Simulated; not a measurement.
# SnGeH2 (chair-type functionalised monolayer): band gap by G0W0 on PBE, part 2 of 2

Aim: the quasiparticle gap of SnGeH2 (chair-type functionalised monolayer), starting from PBE.

PBE, then G0W0 on it, plane waves, PAW. Known limits of the many-body steps: finite bands, screening cutoff and k mesh; no spin-orbit coupling in G0W0; screening cutoff under 40 eV in some runs.

So far. Step 3 (The PBE band structure): Over mesh and path the gap is 0.609 eV, direct, at k = Γ. The program's warnings for this run: xc potential rough in thin density.

In doubt: masses and optical values from hybrid runs of this build are listed as unsure (in some of the runs), which bears on the screening that GW takes from such a start.

### Step 4. The quasiparticle correction

G0W0 replaces the xc potential by a self-energy built once from the orbitals of the start. Levels are corrected in the window of bands that the input names, at points of the mesh.

This step: G0W0 on PBE, plane waves, PAW; PAW set soft_1.

The input, input.yaml:

```yaml
crystal:
  lattice:
    - [4.397073052, 0.0, 0.0]
    - [-2.198536526, 3.8079769653, 0.0]
    - [0.0, 0.0, 31.3]
  atoms:
    - { symbol: Ge, position: [0.3333333333, 0.6666666667, 0.5153142298] }
    - { symbol: Sn, position: [0.6666666667, 0.3333333333, 0.4904890664] }
    - { symbol: H, position: [0.3333333333, 0.6666666667, 0.5649653993] }
    - { symbol: H, position: [0.6666666667, 0.3333333333, 0.4350346007] }
  periodic: [true, true, false]
kpoints:
  mp_grid: { grid: [6, 6, 1] }
hamiltonian:
  xc: pbe
  pseudopotentials: { kind: paw, paw: { folder: soft_1 } }
scf:
  occupations: { method: fixed }
  convergence: { dr2_threshold: 1.0e-10 }
gw:
  n_empty_bands: 1016
  ecut_chi: 90.0
  qp_bands: [v2, c2]
  qp_kpoints: band_edges
  screening: { model: contour_deformation }
```

Started as:

```
> dft run input.yaml --threads 8 --pin off --max-ram 17510MiB --backend cpu --events-out ev --progress --plain --runs-dir out
```

Numbers of over 12 decimals in the logs are rounded to 6 here.

Log:

```text
[...]
Crystal: 4 atoms, lattice volume = 524.086 Å³
Basis set: ecut = 420 eV, 10383 PW (Γ)
Bands: 19, of which v1, the nominal top of the filled ones, is band 15 counted from 1 (14 counted from 0)
Symmetry: 6 space group operations
[...]
k-points: 7 of 36 (time reversal used)
[...]
SCF iter   1: F=—  HF=-10350.926644 eV  |F-HF|=—  |Δ(HF+E_count)|=         —  Δρ=1.97e-2  dr2=1.99e0  ethr=3.10e-3  ⟨swp⟩=5.9  Hψ=682  notcnv=0  defer=13
[...]
SCF iter  11: F=-10350.332358 eV  HF=-10350.332358 eV  |F-HF|=1.82e-11  |Δ(HF+E_count)|=  7.42e-10  Δρ=6.60e-8  dr2=1.52e-11  ethr=1.00e-12  ⟨swp⟩=14.4  Hψ=705  notcnv=0
SCF 1 converged in 11 iterations: F = -10350.332358 eV  dr2 = 1.52e-11
[...]
G₀W₀ screening: q 1/7
[... further progress lines ...]
SCF converged after 11 iterations
Free energy (F): -10350.332358 eV
[...]
Internal energy: -10350.332358 eV  (E = F + TS)
E sigma→0 (E₀):  -10350.332358 eV
Fermi energy:    -4.967307 eV
[...]
--- Band table (eV; the first three rows and the last of 7) ---
  k-point 0: bands = [... 11 lower, -10.6570, -7.2343, -4.9673, -4.9673, -4.3584, -1.2106, -1.1678, -1.1678]
  k-point 1: bands = [... 11 lower, -10.7338, -7.2884, -6.7607, -5.4100, -2.9577, -1.2367 (-1.2367°), -0.9748, -0.3683]
  k-point 2: bands = [... 11 lower, -11.2482, -8.0153, -7.3668, -6.0367, -3.1018, -1.0078, -0.5994, 0.4554]
  k-point 6: bands = [... 11 lower, -12.1599, -7.9205, -7.7019, -7.5604, -0.7769, -0.7682, -0.7657, 0.7167]
  ° read free of the cell's end (the report's vacuum.weakly_bound_levels)
--- G₀W₀: contour deformation, 7 samples at zero and on the imaginary axis and 2 off it, 36 q-points, 1016 empty bands' worth ---
  eigenvalues of the whole cell's RPA ε∞ on this k-mesh (on a slab, of 1 + 4πα/V) = 1.1171, 12.5992, 12.5992; static W/v taken at q = 0 is 0.309673
  gw.qp_kpoints: band_edges: 5 of 7 stored k-points solved, in 1 pass; an edge of the gap read off the rows below is read off those points alone
    valence top: of the k-points left out ik 5 came nearest to being solved in a further pass, in band 15 (counted from 1, as in the quasiparticle table): it holds the edge there only if its correction is more favourable than any solved in that band by at least 2.003 eV; those differ by 0.058 eV
    conduction bottom: of the k-points left out ik 5 came nearest to being solved in a further pass, in band 16 (counted from 1, as in the quasiparticle table): it holds the edge there only if its correction is more favourable than any solved in that band by at least 2.470 eV; those differ by 0.112 eV
  `?` marks the rows in doubt; gw_qp.tsv's column doubts and the gw_qp event give each row's grounds
    ik  band        ε_KS         Σx   Σc(E_QP)       V_xc       Z   E_QP_lin       E_QP  E_QP is
     0    14     -4.9673   -14.4191     0.7917   -13.2326  0.6281    -5.3970    -5.3621  root
     0    15     -4.9673   -14.4191     0.7917   -13.2326  0.6281    -5.3970    -5.3621  root
     0    16     -4.3584   -10.1822    -3.0178   -13.3852  0.6390    -4.1676    -4.1732  root
     0    17     -1.2106    -4.0000    -3.0385    -7.2957  0.6620    -0.9415    -0.9534  root
     1    14     -6.7607   -14.3138     1.4713   -12.4139  0.6028    -7.2348    -7.1893  root
     1    15     -5.4100   -14.2142     0.9581   -12.8428  0.6237    -5.8613    -5.8233  root
     1    16     -2.9577    -8.9897    -3.3910   -12.5556  0.6308    -2.7777    -2.7828  root
     1    17     -1.2367    -6.0303    -3.5670    -9.7906  0.6380    -1.0370    -1.0433  root
     2    14     -7.3668   -15.5788     2.6787   -12.2428  0.6011    -8.1381    -8.0240  root ?
     2    15     -6.0367   -14.1556     1.2784   -12.4346  0.6164    -6.5254    -6.4794  root
     2    16     -3.1018    -7.6589    -3.4169   -11.2147  0.6358    -2.9599    -2.9630  root
     2    17     -1.0078    -5.0776    -3.6539    -8.9777  0.6384    -0.7505    -0.7617  root
     3    14     -7.4879   -15.4803     2.6977   -12.1283  0.5996    -8.2565    -8.1422  root ?
     3    15     -6.2838   -14.1581     1.4080   -12.2970  0.6140    -6.7865    -6.7368  root
     3    16     -3.2192    -7.7237    -3.3971   -11.2528  0.6356    -3.0845    -3.0872  root
     3    17     -1.2900    -4.5148    -3.4899    -8.1756  0.6444    -1.1142    -1.1191  root
     4    14     -7.3479   -15.4171     2.6266   -12.1413  0.5975    -8.1030    -7.9971  root ?
     4    15     -6.3025   -13.8001     1.3325   -12.0216  0.6120    -6.7963    -6.7484  root
     4    16     -1.8362    -8.5692    -3.9518   -12.7652  0.6153    -1.5807    -1.5920  root
     4    17     -1.3858    -5.8281    -3.5368    -9.5139  0.6356    -1.2334    -1.2368  root
```

It took 7 min on 8 threads of INTEL XEON PLATINUM 8581C at 2.10GHz (Emerald Rapids), shared host; peak memory 15 GiB.

Numbers from this step:

```yaml
bands_summed: 1031
plane_waves_in_the_screening_matrix: 1015
q_points_in_the_mesh: 36
g0w0_gap_over_the_corrected_points: 1.189 eV
k_of_the_valence_top: 0, 0, 0
k_of_the_conduction_bottom: 0, 0, 0
starting_gap_on_the_mesh: 0.6089 eV
z_at_the_valence_top: 0.6281
z_at_the_conduction_bottom: 0.6390
least_direct_g0w0_gap_over_the_corrected_points: 1.189 eV
```

Over 5 of 7 irreducible mesh points the G0W0 gap is 1.189 eV, direct, at k = Γ. The PBE gap of this run on the mesh is 0.609 eV. The two states that bound the G0W0 gap lie that far apart at the start, so the correction of the gap is 1.189 − 0.609 = +0.580 eV. The program marks 3 of the 20 corrected levels as in doubt (energies apart, Σc rises, Z under floor), neither edge state among them.

Labels follow the order of the start: v1 is the top filled band, c1 the lowest empty one; levels that stay degenerate share a row, the window can cut a multiplet, doubted levels are not marked in this list, bands outside the window were not corrected, and the list may be a part of the corrected levels. The levels before and after the correction (eV, zero at the valence-band top of each column):

|  | conduction bottom | valence top |
| --- | --- | --- |
| Kohn-Sham | 0.61 | 0.00 |
| G0W0 | 1.19 | 0.00 |

|  | level | occupation | energy (eV) |
| --- | --- | --- | --- |
| Kohn-Sham | Γ v2-v1 | 2 | 0.000 |
| Kohn-Sham | Γ c1 | 0 | 0.609 |
| Kohn-Sham | Γ c2 | 0 | 3.757 |
| G0W0 | Γ v2-v1 | 2 | 0.000 |
| G0W0 | Γ c1 | 0 | 1.189 |
| G0W0 | Γ c2 | 0 | 4.409 |

The parts of the quasiparticle energy for the two states that bound the G0W0 gap, in eV on the run's own scale (QP = start + Σx + Σc − Vxc, with Σc at the quasiparticle energy):

| edge | k | band | start | Σx | Σc | Vxc | Z | QP |
| --- | --- | --- | --- | --- | --- | --- | --- | --- |
| valence top | Γ | 14 | −4.967 | −14.419 | 0.792 | −13.233 | 0.628 | −5.362 |
| conduction bottom | Γ | 16 | −4.358 | −10.182 | −3.018 | −13.385 | 0.639 | −4.173 |

### Step 5. Spin-orbit coupling

This run has two-component orbitals with spin-orbit coupling.

This step: DFT, PBE with spin-orbit coupling, plane waves, PAW; PAW set soft_1.

The input, input.yaml:

```yaml
crystal:
  lattice:
    - [4.397073052, 0.0, 0.0]
    - [-2.198536526, 3.8079769653, 0.0]
    - [0.0, 0.0, 31.3]
  atoms:
    - { symbol: Ge, position: [0.3333333333, 0.6666666667, 0.5153142298] }
    - { symbol: Sn, position: [0.6666666667, 0.3333333333, 0.4904890664] }
    - { symbol: H, position: [0.3333333333, 0.6666666667, 0.5649653993] }
    - { symbol: H, position: [0.6666666667, 0.3333333333, 0.4350346007] }
  periodic: [true, true, false]
kpoints:
  mp_grid: { grid: [6, 6, 1] }
  band_path:
    path:
      - [0, 0, 0]
      - [0.5, 0, 0]
      - [0.3333333333333, 0.3333333333333, 0]
      - [0, 0, 0]
    npoints: 10
hamiltonian:
  xc: pbe
  pseudopotentials: { kind: paw_fr, paw: { folder: soft_1 } }
scf:
  occupations: { method: fermi_dirac, width: 0.02 }
  n_extra_bands: 10
magnetization:
  noncollinear: true
  spin_orbit: true
output:
  eigenvalues: true
  forces: true
  stress: true
  write_density: true
  write_potential: true
  elf: true
  volumetric_format: npy
```

Log:

```text
[...]
non-collinear run that drives no moment, with spin-orbit: no starting moment large enough to seed its density (crystal.atoms[].spin), no starting occupations that ask for one, no magnetisation constraint and no magnetic field, so the semilocal B_xc is pinned to zero
Crystal: 4 atoms, lattice volume = 524.086 Å³
Basis set: ecut = 420 eV, 10383 PW (Γ), exchange–correlation on 60×60×432 points (8 copies of the dense FFT grid, shifted against one another)
Bands: 40, of which v1, the nominal top of the filled ones, is band 30 counted from 1 (29 counted from 0)
Symmetry: 6 space group operations + 6 with time reversal
[...]
k-points: 7 of 36 (time reversal used)
Projection manifold: j_resolved (fully-relativistic pseudo-atomic orbitals)
[...]
SCF iter   1: F=—  HF=-10353.169738 eV  |F-HF|=—  |Δ(HF+E_count)|=         —  Δρ=1.97e-2  dr2=1.98e0  dr2_m=0.00e0 (ungated)  ethr=3.10e-3  |M|=0.00e0 ∫|m|=0.00e0 μB  |m|>n=0.0e0 m-floor=0.0e0 τ_xc=0.0e0  β_m=0.30  ⟨swp⟩=13.6  Hψ=1973  notcnv=0
[...]
spin=Noncollinear: Resta preconditioning applied to the charge; magnetization (m_x, m_y, m_z) channels mix plain (no charge-response kernel on spin).
SCF iter   2: F=—  HF=-10352.784114 eV  |F-HF|=—  |Δ(HF+E_count)|=   3.86e-1  Δρ=1.21e-2  dr2=7.33e-1  dr2_m=0.00e0 (ungated)  ethr=3.10e-3  |M|=0.00e0 ∫|m|=0.00e0 μB  |m|>n=0.0e0 m-floor=0.0e0 τ_xc=0.0e0  β_m=0.52  ⟨swp⟩=3.1  Hψ=450  notcnv=0  defer=22
[...]
SCF iter   9: F=-10352.579775 eV  HF=-10352.579775 eV  |F-HF|=1.07e-8  |Δ(HF+E_count)|=   9.11e-8  Δρ=1.29e-6  dr2=1.33e-8  dr2_m=0.00e0 (ungated)  ethr=3.33e-10  |M|=0.00e0 ∫|m|=0.00e0 μB  |m|>n=0.0e0 m-floor=0.0e0 τ_xc=0.0e0  ⟨swp⟩=30.4  Hψ=3280  notcnv=0
SCF 1 converged in 9 iterations: F = -10352.579775 eV  dr2 = 1.33e-8
[...]
SCF converged after 9 iterations
Magnetization: |M| = 0.0000 μB,  M = (+0.0000, +0.0000, +0.0000) μB
Absolute magnetization: 0.0000 μB (∫|m|)
  site 0: m = (+0.0000, +0.0000, +0.0000) μB, |m| = 0.0000 μB  (R = 0.64 Å)
  site 1: m = (+0.0000, +0.0000, +0.0000) μB, |m| = 0.0000 μB  (R = 0.72 Å)
  site 2: m = (+0.0000, +0.0000, +0.0000) μB, |m| = 0.0000 μB  (R = 0.64 Å)
  site 3: m = (+0.0000, +0.0000, +0.0000) μB, |m| = 0.0000 μB  (R = 0.72 Å)
Free energy (F): -10352.579775 eV
[...]
Internal energy: -10352.579775 eV  (E = F + TS)
E sigma→0 (E₀):  -10352.579775 eV
Entropy (-TS):   -0.000000 eV (-0.000 meV/atom)
Fermi energy:    -4.586958 eV
[...]
--- Forces (eV/Å), atoms counted from 1 ---
  atom   1  Ge     0.00000000    -0.00000000     0.00514993
  atom   2  Sn     0.00000000     0.00000000    -0.01151466
  atom   3  H      0.00000000     0.00000000    -0.00476123
  atom   4  H     -0.00000000     0.00000000     0.01114308
  max |Σ_I F_I| component: 1.71e-5 eV/Å
--- 2D stress c σ (N/m, compression-positive) ---
       -0.001578       0.000000       0.000000
        0.000000      -0.001578       0.000000
        0.000000       0.000000       0.000000
  P = ½ c Tr σ = -0.0016 N/m
--- Band table (eV; the first three rows and the last of 7) ---
  k-point 0: bands = [... 26 lower, -5.1163, -5.1163, -4.8224, -4.8224, -4.3515, -4.3515, -1.3326 (-1.3326°), -1.3326 (-1.3326°), ... 6 higher]
  k-point 1: bands = [... 26 lower, -6.8184, -6.7084, -5.4125, -5.4015, -2.9763, -2.9386, -1.2485 (-1.2485°), -1.2322 (-1.2322°), ... 6 higher]
  k-point 2: bands = [... 26 lower, -7.3753, -7.3706, -6.0351, -6.0312, -3.0994, -3.0984, -1.0080, -1.0023, ... 6 higher]
  k-point 6: bands = [... 26 lower, -7.8121, -7.6416, -7.5702, -7.4971, -0.8265, -0.7935, -0.7725, -0.7604, ... 6 higher]
  ° read free of the cell's end (the report's vacuum.weakly_bound_levels)
```

Wall time 12 s (8 threads); peak memory 2.4 GiB.

This step gave:

```yaml
filled_bands: 30
gap: 0.4709 eV
valence_top_at: Γ
conduction_bottom_at: Γ
least_direct_gap: 0.4709 eV
cell_height: 31.30 Å
thickness_between_outer_atoms: 4.067 Å
ionisation_potential_top_face: 4.731 eV
electron_affinity_top_face: 4.260 eV
```

Over mesh and path the gap is 0.471 eV, direct, at k = Γ. PBE+SOC against PBE: 0.471 − 0.609 = −0.138 eV, with the same mesh, set of files (read in its fully relativistic form for the spin-orbit run) and cutoff, and both edges at the same k points. The program's warnings for this run: xc potential rough in thin density.

### Step 6. Side by side

Each gap is the least one over the points named; times are wall times on shared hosts, not benchmarks. A G0W0 time includes the run's own self-consistent start. Rows marked * are further runs, not shown as steps, whose inputs differ from the G0W0 step on the same start in the columns given; solver thresholds can differ too. Rows marked ? have an edge level that the program doubts.

| level | mesh | files, cutoff | bands summed, screening | points | gap (eV) | valence top | conduction bottom | least direct gap (eV) | time |
| --- | --- | --- | --- | --- | --- | --- | --- | --- | --- |
| PBE | 6×6×1 | soft_1 PAW, 420 eV | - | mesh and path | 0.609 | Γ | Γ | 0.609 | 2.3 s |
| PBE+SOC | 6×6×1 | soft_1 PAW, 420 eV | - | mesh and path | 0.471 | Γ | Γ | 0.471 | 12 s |
| G0W0@PBE*? | 6×6×1 | soft_1 PAW, 420 eV | 181, 27 eV | 5 of 7 irreducible mesh points | 1.068 | Γ | Γ | 1.068 | 16 s |
| G0W0@PBE* | 6×6×1 | soft_1 PAW, 420 eV | 487, 54 eV | 5 of 7 irreducible mesh points | 1.202 | Γ | Γ | 1.202 | 80 s |
| G0W0@PBE | 6×6×1 | soft_1 PAW, 420 eV | 1031, 90 eV | 5 of 7 irreducible mesh points | 1.189 | Γ | Γ | 1.189 | 7 min |
| G0W0@PBE* | 3×3×1 | soft_1 PAW, 420 eV | 487, 54 eV | 2 of 3 irreducible mesh points | 1.032 | Γ | Γ | 1.032 | 23 s |

### Step 7. Results

- PBE gap over mesh and path: 0.609 eV, direct, at k = Γ
- G0W0@PBE gap over 5 of 7 irreducible mesh points: 1.189 eV, direct, at k = Γ
- PBE+SOC gap over mesh and path: 0.471 eV
- GW settings: 6×6×1 mesh, 1016 empty bands, screening to 90 eV, PAW set soft_1 files
- known limits: finite bands, screening cutoff and k mesh; no spin-orbit coupling in G0W0; screening cutoff under 40 eV in some runs

**Reading.** Over 5 of 7 irreducible mesh points the G0W0 gap is 1.189 eV, direct, at k = Γ. The PBE gap of this run on the mesh is 0.609 eV. The two states that bound the G0W0 gap lie that far apart at the start, so the correction of the gap is 1.189 − 0.609 = +0.580 eV. The valence state moves by −5.362 − (−4.967) = −0.395 eV and the conduction state by −4.173 − (−4.358) = +0.185 eV, on the run's own scale; how far single levels stand from their limit in bands is not shown. Both edges that PBE shows over mesh and path lie at k points where levels were corrected. Levels at other points were not corrected, so a lower G0W0 gap elsewhere in the zone is not ruled out. From 181 bands and 27 eV to 1031 bands and 90 eV the gap moves by 1.189 − 1.068 = +0.121 eV (rung by rung 1.068, 1.202, 1.189 eV); bands and screening cutoff rise together, so their parts are not told apart. An edge row is in doubt in the run with 181 bands, so no limit is drawn and it is not known. With the 3×3×1 mesh in place of the 6×6×1 mesh and all else as in the G0W0@PBE row with 487 bands, the gap differs by 1.032 − 1.202 = −0.170 eV, and that of the start by 0.582 − 0.609 = −0.027 eV. G0W0 on other starts in this series, not shown as steps and not all at these settings: 1.895 eV on HSE06 (6×6×1, soft_1 PAW, 487 bands, 54 eV). PBE+SOC against PBE: 0.471 − 0.609 = −0.138 eV, with the same mesh, set of files (read in its fully relativistic form for the spin-orbit run) and cutoff, and both edges at the same k points. What spin-orbit coupling does to the G0W0 levels was not computed, so no sum with the G0W0 gap is formed. For the G0W0 step: the program marks 3 of the 20 corrected levels as in doubt (energies apart, Σc rises, Z under floor), neither edge state among them. The G0W0 runs are scalar-relativistic. G0W0 is shown with one set of atomic data (soft_1 PAW), so the error from the files is not known here. A screening cutoff under 40 eV is crude: G0W0@PBE with 181 bands at 27 eV. Failed or unusable runs on PBE in this series, left out of the table: G0W0@PBE (6×6×1 mesh, soft_1 PAW files, 420 eV, 1866 empty bands) reached its time limit after 25 min.

[Paths, hosts, dates, memory and timing lines, banners, echoed tables and standing remarks are left out of the program output.]

[Logs are printed without paths, hosts, clocks, repeated set-up lines and the standing remarks that a program may print on its own settings, such as how far it seeks lower states.]

[Runs of the session that timed out or met a known fault of the program may be left out.]

[Cells called generated may have been cut or substituted from an entry of the Crystallography Open Database or the Materials Project.]

[Hosts, paths, dates, database ids (printed as entryN), source tags and the programs' standing remarks are cut or masked in the printed files.]
